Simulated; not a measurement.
## Converging the field response of a CsCaF3 (001), CsF faces film

Which settings does the induced dipole of a CsCaF3 (001), CsF faces film need, and which can be cut?

Main program and level: unnamed code; plane-wave DFT, PBE, built-in PAW, in the first sound run; inputs show where later runs differ.

Most raw output is cut from this account.

## Step 1: Starting point

The cell holds 12 atoms: 3 Cs, 7 F and 2 Ca. Its edges and angles: a = 4.520 Å, b = 4.520 Å, c = 27.040 Å, α = 90.0°, β = 90.0°, γ = 90.0°. It derives from CsCaF3 (perovskite CsCaF3). Vacuum lies along c.

## Step 2: Single point, setting first choice

The first choice: the default cutoff of 420 eV, a 6×6×1 mesh, 18 Å of vacuum, 0.1 V/Å and a tight threshold. Each later run changes one input against this one; other functionals and files bring their own cutoffs.

The input, input.yaml:

```yaml
crystal:
  lattice:
    - [4.52, 0.0, 0.0]
    - [0.0, 4.52, 0.0]
    - [0.0, 0.0, 27.04]
  atoms:
    - { symbol: Cs, position: [0.0, 0.0, 0.3328402367] }
    - { symbol: F, position: [0.5, 0.5, 0.3328402367] }
    - { symbol: Ca, position: [0.5, 0.5, 0.4164201183] }
    - { symbol: F, position: [0.0, 0.5, 0.4164201183] }
    - { symbol: F, position: [0.5, 0.0, 0.4164201183] }
    - { symbol: Cs, position: [0.0, 0.0, 0.5] }
    - { symbol: F, position: [0.5, 0.5, 0.5] }
    - { symbol: Ca, position: [0.5, 0.5, 0.5835798817] }
    - { symbol: F, position: [0.0, 0.5, 0.5835798817] }
    - { symbol: F, position: [0.5, 0.0, 0.5835798817] }
    - { symbol: Cs, position: [0.0, 0.0, 0.6671597633] }
    - { symbol: F, position: [0.5, 0.5, 0.6671597633] }
kpoints:
  mp_grid: { grid: [6, 6, 1] }
hamiltonian:
  xc: pbe
scf:
  occupations: { method: fixed }
  convergence: { dr2_threshold: 1.0e-10 }
efield:
  axis: 3
  dipole_correction: true
  ramp_position: 0.97
  ramp_width: 0.06
  amplitude: 0.1
output:
  write_potential: true
  write_density: true
  volumetric_format: npy
```

Command:

```console
$ dft run input.yaml --threads 4 --pin off --max-ram 6144MiB --backend cpu --events-out ev --progress --plain --runs-dir out
```

It took 4.5 s on 4 threads of AMD EPYC 9R45, shared host; peak memory 1.2 GiB; 15 s of CPU time.

Numbers from this step:

```yaml
gap_on_the_k_mesh: 4.687 eV
dipole_along_the_normal: 0.07900 e·Å
equivalent_conductor_thickness_p_eps_0ae: 6.997 Å
```

Running mean over 4.52 Å of the planar mean, with the applied field; the ramp of the sawtooth is left out. Electron's electrostatic potential energy less the highest filled level against z:

z (Å), electron's electrostatic potential energy less the highest filled level (eV) and a bar:
```
      3.5       5.06 ########################
      4.0       5.11 ########################
      4.5       5.16 ########################
      5.0       5.20 ########################
      5.5       5.21 ########################
      6.0       5.05 ########################
      6.5       4.47 #####################
      7.0       3.63 #################
      7.5       3.04 ##############
      8.0       2.82 #############
      8.5       2.52 ###########
      9.0       1.49 ######
      9.5       0.47 #
     10.0       0.19 
     10.5       0.16 
     11.0       0.17 
     11.5       0.19 
     12.0       0.22 
     12.5       0.24 
     13.0       0.26 
     13.5       0.29 #
     14.0       0.31 #
     14.5       0.32 #
     15.0       0.34 #
     15.5       0.36 #
     16.0       0.38 #
     16.5       0.41 #
     17.0       0.48 ##
     17.5       0.75 ###
     18.0       1.77 ########
     18.5       2.90 #############
     19.0       3.31 ###############
     19.5       3.58 #################
     20.0       4.20 ####################
     20.5       5.12 ########################
     21.0       5.83 ###########################
     21.5       6.11 #############################
     22.0       6.20 #############################
     22.5       6.26 ##############################
     23.0       6.31 ##############################
     23.5       6.36 ##############################
```

The dipole corresponds to a conductor 6.997 Å thick.

## Step 3: Run, box 27 Å

Changes to input.yaml since step 2:

```diff
@@ -31,2 +31,4 @@
   amplitude: 0.1
+basis:
+  ecutwfc: "250 eV"
 output:
```

Elapsed: 1.8 s, on 4 threads; peak memory 0.7 GiB; 6.5 s of CPU time.

The dipole corresponds to a conductor 6.958 Å thick, -0.55 % from the first choice, at 0.43 times its CPU time.

## Step 4: Run, box 27 Å (run 2)

Changes to input.yaml since step 3:

```diff
@@ -32,3 +32,3 @@
 basis:
-  ecutwfc: "250 eV"
+  ecutwfc: "330 eV"
 output:
```

Elapsed: 2.7 s, on 4 threads; peak memory 0.9 GiB.

The dipole corresponds to a conductor 6.990 Å thick, -0.10 % from the first choice, at 0.69 times its CPU time.

## Step 5: Run, box 27 Å (run 3)

Changes to input.yaml since step 4:

```diff
@@ -32,3 +32,3 @@
 basis:
-  ecutwfc: "330 eV"
+  ecutwfc: "600 eV"
 output:
```

Elapsed: 7.1 s, on 4 threads; peak memory 1.8 GiB; 27 s of CPU time.

The dipole corresponds to a conductor 6.998 Å thick, +0.01 % from the first choice, at 1.8 times its CPU time.

## Step 6: Run, box 27 Å (run 4)

Changes to input.yaml since step 5:

```diff
@@ -19,3 +19,3 @@
 kpoints:
-  mp_grid: { grid: [6, 6, 1] }
+  mp_grid: { grid: [1, 1, 1] }
 hamiltonian:
@@ -31,4 +31,2 @@
   amplitude: 0.1
-basis:
-  ecutwfc: "600 eV"
 output:
```

Elapsed: 0.62 s, on 4 threads; peak memory 0.54 GiB.

The dipole corresponds to a conductor 7.328 Å thick, +4.73 % from the first choice, at 0.13 times its CPU time.

## Step 7: Run, box 27 Å (run 5)

Changes to input.yaml since step 6:

```diff
@@ -19,3 +19,3 @@
 kpoints:
-  mp_grid: { grid: [1, 1, 1] }
+  mp_grid: { grid: [2, 2, 1] }
 hamiltonian:
```

It took 1.1 s on 4 threads; peak memory 0.87 GiB; 3.8 s of CPU time.

The dipole corresponds to a conductor 7.009 Å thick, +0.17 % from the first choice, at 0.26 times its CPU time.

## Step 8: Single point, box 27 Å

Changes to input.yaml since step 7:

```diff
@@ -19,3 +19,3 @@
 kpoints:
-  mp_grid: { grid: [2, 2, 1] }
+  mp_grid: { grid: [3, 3, 1] }
 hamiltonian:
```

Wall time 1.6 s (4 threads); peak memory 0.82 GiB.

The dipole corresponds to a conductor 6.998 Å thick, +0.01 % from the first choice, at 0.40 times its CPU time.

## Step 9: Run, box 27 Å (run 6)

Changes to input.yaml since step 8:

```diff
@@ -19,3 +19,3 @@
 kpoints:
-  mp_grid: { grid: [3, 3, 1] }
+  mp_grid: { grid: [12, 12, 1] }
 hamiltonian:
```

The job ended after 12 s (4 threads; peak memory 1.6 GiB).

The dipole corresponds to a conductor 6.997 Å thick, -0.00 % from the first choice, at 3.0 times its CPU time.

## Step 10: Run, box 19 Å

The cell differs from the one that the last finished run ended in (c 27.040 → 19.040 Å).

input.yaml, the sections that differ from step 9:

```yaml
crystal:
  lattice:
    - [4.52, 0.0, 0.0]
    - [0.0, 4.52, 0.0]
    - [0.0, 0.0, 19.04]
  atoms:
    - { symbol: Cs, position: [0.0, 0.0, 0.262605042] }
    - { symbol: F, position: [0.5, 0.5, 0.262605042] }
    - { symbol: Ca, position: [0.5, 0.5, 0.381302521] }
    - { symbol: F, position: [0.0, 0.5, 0.381302521] }
    - { symbol: F, position: [0.5, 0.0, 0.381302521] }
    - { symbol: Cs, position: [0.0, 0.0, 0.5] }
    - { symbol: F, position: [0.5, 0.5, 0.5] }
    - { symbol: Ca, position: [0.5, 0.5, 0.618697479] }
    - { symbol: F, position: [0.0, 0.5, 0.618697479] }
    - { symbol: F, position: [0.5, 0.0, 0.618697479] }
    - { symbol: Cs, position: [0.0, 0.0, 0.737394958] }
    - { symbol: F, position: [0.5, 0.5, 0.737394958] }
kpoints:
  mp_grid: { grid: [6, 6, 1] }
# hamiltonian, scf, efield, output: as in step 9
```

It took 2.8 s on 4 threads; peak memory 0.91 GiB.

The dipole corresponds to a conductor 6.996 Å thick, -0.01 % from the first choice, at 0.70 times its CPU time.

## Step 11: Single point, box 23 Å

The cell differs from the one that the last finished run ended in (c 19.040 → 23.040 Å).

input.yaml, the sections that differ from step 10:

```yaml
crystal:
  lattice:
    - [4.52, 0.0, 0.0]
    - [0.0, 4.52, 0.0]
    - [0.0, 0.0, 23.04]
  atoms:
    - { symbol: Cs, position: [0.0, 0.0, 0.3038194444] }
    - { symbol: F, position: [0.5, 0.5, 0.3038194444] }
    - { symbol: Ca, position: [0.5, 0.5, 0.4019097222] }
    - { symbol: F, position: [0.0, 0.5, 0.4019097222] }
    - { symbol: F, position: [0.5, 0.0, 0.4019097222] }
    - { symbol: Cs, position: [0.0, 0.0, 0.5] }
    - { symbol: F, position: [0.5, 0.5, 0.5] }
    - { symbol: Ca, position: [0.5, 0.5, 0.5980902778] }
    - { symbol: F, position: [0.0, 0.5, 0.5980902778] }
    - { symbol: F, position: [0.5, 0.0, 0.5980902778] }
    - { symbol: Cs, position: [0.0, 0.0, 0.6961805556] }
    - { symbol: F, position: [0.5, 0.5, 0.6961805556] }
# kpoints, hamiltonian, scf, efield, output: as in step 10
```

Elapsed: 3.4 s, on 4 threads; peak memory 1 GiB.

The dipole corresponds to a conductor 6.998 Å thick, +0.01 % from the first choice, at 0.84 times its CPU time.

## Step 12: Run, box 35 Å

The cell differs from the one that the last finished run ended in (c 23.040 → 35.040 Å).

input.yaml, the sections that differ from step 11:

```yaml
crystal:
  lattice:
    - [4.52, 0.0, 0.0]
    - [0.0, 4.52, 0.0]
    - [0.0, 0.0, 35.04]
  atoms:
    - { symbol: Cs, position: [0.0, 0.0, 0.3710045662] }
    - { symbol: F, position: [0.5, 0.5, 0.3710045662] }
    - { symbol: Ca, position: [0.5, 0.5, 0.4355022831] }
    - { symbol: F, position: [0.0, 0.5, 0.4355022831] }
    - { symbol: F, position: [0.5, 0.0, 0.4355022831] }
    - { symbol: Cs, position: [0.0, 0.0, 0.5] }
    - { symbol: F, position: [0.5, 0.5, 0.5] }
    - { symbol: Ca, position: [0.5, 0.5, 0.5644977169] }
    - { symbol: F, position: [0.0, 0.5, 0.5644977169] }
    - { symbol: F, position: [0.5, 0.0, 0.5644977169] }
    - { symbol: Cs, position: [0.0, 0.0, 0.6289954338] }
    - { symbol: F, position: [0.5, 0.5, 0.6289954338] }
# kpoints, hamiltonian, scf, efield, output: as in step 11
```

Run time: 5.2 s. Hardware: 4 threads; peak memory 1.4 GiB.

The dipole corresponds to a conductor 6.997 Å thick, -0.00 % from the first choice, at 1.3 times its CPU time.

## Step 13: Single point, box 27 Å (run 2)

input.yaml, the sections that differ from step 12:

```yaml
crystal:
  lattice:
    - [4.52, 0.0, 0.0]
    - [0.0, 4.52, 0.0]
    - [0.0, 0.0, 27.04]
  atoms:
    - { symbol: Cs, position: [0.0, 0.0, 0.3328402367] }
    - { symbol: F, position: [0.5, 0.5, 0.3328402367] }
    - { symbol: Ca, position: [0.5, 0.5, 0.4164201183] }
    - { symbol: F, position: [0.0, 0.5, 0.4164201183] }
    - { symbol: F, position: [0.5, 0.0, 0.4164201183] }
    - { symbol: Cs, position: [0.0, 0.0, 0.5] }
    - { symbol: F, position: [0.5, 0.5, 0.5] }
    - { symbol: Ca, position: [0.5, 0.5, 0.5835798817] }
    - { symbol: F, position: [0.0, 0.5, 0.5835798817] }
    - { symbol: F, position: [0.5, 0.0, 0.5835798817] }
    - { symbol: Cs, position: [0.0, 0.0, 0.6671597633] }
    - { symbol: F, position: [0.5, 0.5, 0.6671597633] }
efield:
  axis: 3
  dipole_correction: true
  ramp_position: 0.97
  ramp_width: 0.06
  amplitude: 0.005
# kpoints, hamiltonian, scf, output: as in step 12
```

Elapsed: 3.8 s, on 4 threads; peak memory 1.2 GiB; 14 s of CPU time.

The dipole corresponds to a conductor 6.997 Å thick, -0.00 % from the first choice, at 0.96 times its CPU time.

## Step 14: Run, box 27 Å (run 7)

Changes to input.yaml since step 13:

```diff
@@ -30,3 +30,3 @@
   ramp_width: 0.06
-  amplitude: 0.005
+  amplitude: 0.03
 output:
```

It took 3.9 s on 4 threads; peak memory 1.2 GiB; 15 s of CPU time.

The dipole corresponds to a conductor 6.997 Å thick, -0.00 % from the first choice, at 0.98 times its CPU time.

## Step 15: Single point, box 27 Å (run 3)

Changes to input.yaml since step 14:

```diff
@@ -30,3 +30,3 @@
   ramp_width: 0.06
-  amplitude: 0.03
+  amplitude: 0.3
 output:
```

Run time: 4 s. Hardware: 4 threads; peak memory 1.2 GiB.

The dipole corresponds to a conductor 7.000 Å thick, +0.04 % from the first choice, at 1.0 times its CPU time.

## Step 16: Single point, box 27 Å (run 4)

Changes to input.yaml since step 15:

```diff
@@ -24,3 +24,3 @@
   occupations: { method: fixed }
-  convergence: { dr2_threshold: 1.0e-10 }
+  convergence: { dr2_threshold: 0.0001 }
 efield:
@@ -30,3 +30,3 @@
   ramp_width: 0.06
-  amplitude: 0.3
+  amplitude: 0.1
 output:
```

It took 3.6 s on 4 threads; peak memory 1.2 GiB.

The dipole corresponds to a conductor 6.992 Å thick, -0.07 % from the first choice, at 0.93 times its CPU time.

## Step 17: Run, box 27 Å (run 8)

Changes to input.yaml since step 16:

```diff
@@ -24,3 +24,3 @@
   occupations: { method: fixed }
-  convergence: { dr2_threshold: 0.0001 }
+  convergence: { dr2_threshold: 1.0e-06 }
 efield:
```

The job ended after 3.7 s (4 threads; peak memory 1.2 GiB).

The dipole corresponds to a conductor 6.996 Å thick, -0.02 % from the first choice, at 0.94 times its CPU time.

## Step 18: Single point, box 27 Å (run 5)

Changes to input.yaml since step 17:

```diff
@@ -24,3 +24,3 @@
   occupations: { method: fixed }
-  convergence: { dr2_threshold: 1.0e-06 }
+  convergence: { dr2_threshold: 1.0e-08 }
 efield:
```

The job ended after 3.8 s (4 threads; peak memory 1.2 GiB).

The dipole corresponds to a conductor 6.997 Å thick, -0.00 % from the first choice, at 0.97 times its CPU time.

## Step 19: Run, box 27 Å (run 9)

This step: plane-wave DFT, LDA, built-in PAW.

Changes to input.yaml since step 18:

```diff
@@ -21,6 +21,6 @@
 hamiltonian:
-  xc: pbe
+  xc: lda
 scf:
   occupations: { method: fixed }
-  convergence: { dr2_threshold: 1.0e-08 }
+  convergence: { dr2_threshold: 1.0e-10 }
 efield:
```

Elapsed: 3.9 s, on 4 threads; peak memory 1.1 GiB.

The dipole corresponds to a conductor 7.056 Å thick, +0.84 % from the first choice, at 0.99 times its CPU time.

## Step 20: Run, box 27 Å (run 10)

This step: plane-wave DFT, r2SCAN, built-in PAW.

Changes to input.yaml since step 19:

```diff
@@ -21,3 +21,3 @@
 hamiltonian:
-  xc: lda
+  xc: r2scan
 scf:
```

It took 7.6 s on 4 threads; peak memory 2.2 GiB.

The dipole corresponds to a conductor 6.780 Å thick, -3.10 % from the first choice, at 1.9 times its CPU time.

## Step 21: Single point, box 27 Å (run 6)

This step: plane-wave DFT, PBE, norm-conserving.

Changes to input.yaml since step 20:

```diff
@@ -21,3 +21,4 @@
 hamiltonian:
-  xc: r2scan
+  xc: pbe
+  pseudopotentials: { kind: nc }
 scf:
```

It took 25 s on 4 threads; peak memory 4.5 GiB.

The dipole corresponds to a conductor 6.997 Å thick, +0.00 % from the first choice, at 6.6 times its CPU time.

## Step 22: Run, box 27 Å (run 11)

This step: plane-wave DFT, PBE, JTH PAW.

Changes to input.yaml since step 21:

```diff
@@ -22,3 +22,3 @@
   xc: pbe
-  pseudopotentials: { kind: nc }
+  pseudopotentials: { kind: paw, source: jth }
 scf:
```

Wall time 31 s (4 threads); peak memory 5.2 GiB; 2 min of CPU time.

The dipole corresponds to a conductor 6.986 Å thick, -0.17 % from the first choice, at 8.0 times its CPU time.

## Step 23: Comparing the runs

Times are for 4 threads of AMD EPYC 9R45, shared host. The series side by side:

```tsv
no.	setting	equivalent conductor thickness p/(ε₀AE) (Å)	time	memory (GiB)
1	first choice	6.997	4.5 s	1.2
2	cutoff 250 eV	6.958	1.8 s	0.70
3	cutoff 330 eV	6.990	2.7 s	0.90
4	cutoff 600 eV	6.998	7.1 s	1.8
5	mesh 1x1	7.328	0.62 s	0.54
6	mesh 2x2	7.009	1.1 s	0.87
7	mesh 3x3	6.998	1.6 s	0.82
8	mesh 12x12	6.997	12 s	1.6
9	vacuum 10 Å	6.996	2.8 s	0.91
10	vacuum 14 Å	6.998	3.4 s	1.0
11	vacuum 26 Å	6.997	5.2 s	1.4
12	field 0.005 V/Å	6.997	3.8 s	1.2
13	field 0.03 V/Å	6.997	3.9 s	1.2
14	field 0.3 V/Å	7.000	4 s	1.2
15	SCF threshold 1e-04 eV	6.992	3.6 s	1.2
16	SCF threshold 1e-06 eV	6.996	3.7 s	1.2
17	SCF threshold 1e-08 eV	6.997	3.8 s	1.2
18	LDA, built-in PAW (420 eV)	7.056	3.9 s	1.1
19	r2SCAN, built-in PAW (500 eV)	6.780	7.6 s	2.2
20	PBE, norm-conserving (1320 eV)	6.997	25 s	4.5
21	PBE, JTH PAW (1500 eV)	6.986	31 s	5.2
```

## Step 24: Summary of results

| Item | Value |
| --- | --- |
| equivalent conductor thickness, first choice | 6.997 Å |
| equivalent conductor thickness, cutoff 600 eV | 6.998 Å |
| equivalent conductor thickness, mesh 1x1 | 7.328 Å |
| equivalent conductor thickness, vacuum 26 Å | 6.997 Å |
| equivalent conductor thickness, LDA, built-in PAW (420 eV) | 7.056 Å |
| equivalent conductor thickness, r2SCAN, built-in PAW (500 eV) | 6.780 Å |

**Reading.** The first choice gives 7.00 Å. Numerical settings off by more than 1 % against it: mesh 1x1 (+4.7 %). The cheapest single change that stays within 0.5 % is mesh 2x2, at 26 % of the CPU time. Functionals and files move it by +0.8 % (LDA, built-in PAW (420 eV)), -3.1 % (r2SCAN, built-in PAW (500 eV)), under 0.1 % (PBE, norm-conserving (1320 eV)) and -0.2 % (PBE, JTH PAW (1500 eV)). The film is symmetric and its atoms are held, so the dipole is the electronic response to the field alone. Times of a few seconds on a shared host rank the settings only roughly. In 2 runs of the series (cutoff 250 eV and vacuum 10 Å) the program warns that electrons reach the sawtooth's ramp, which makes dipole and work function less sure.

[Logs are printed without paths, hosts, clocks, repeated set-up lines and the standing remarks that a program may print on its own settings, such as how far it seeks lower states.]

[Hosts, paths, dates, database ids (printed as entryN), source tags and the programs' standing remarks are cut or masked in the printed files.]

[Maps of the electrostatic potential energy from the program leave out the sawtooth potential of an applied field or a dipole correction, so their vacuum need not be flat; planar profiles and work functions include it.]
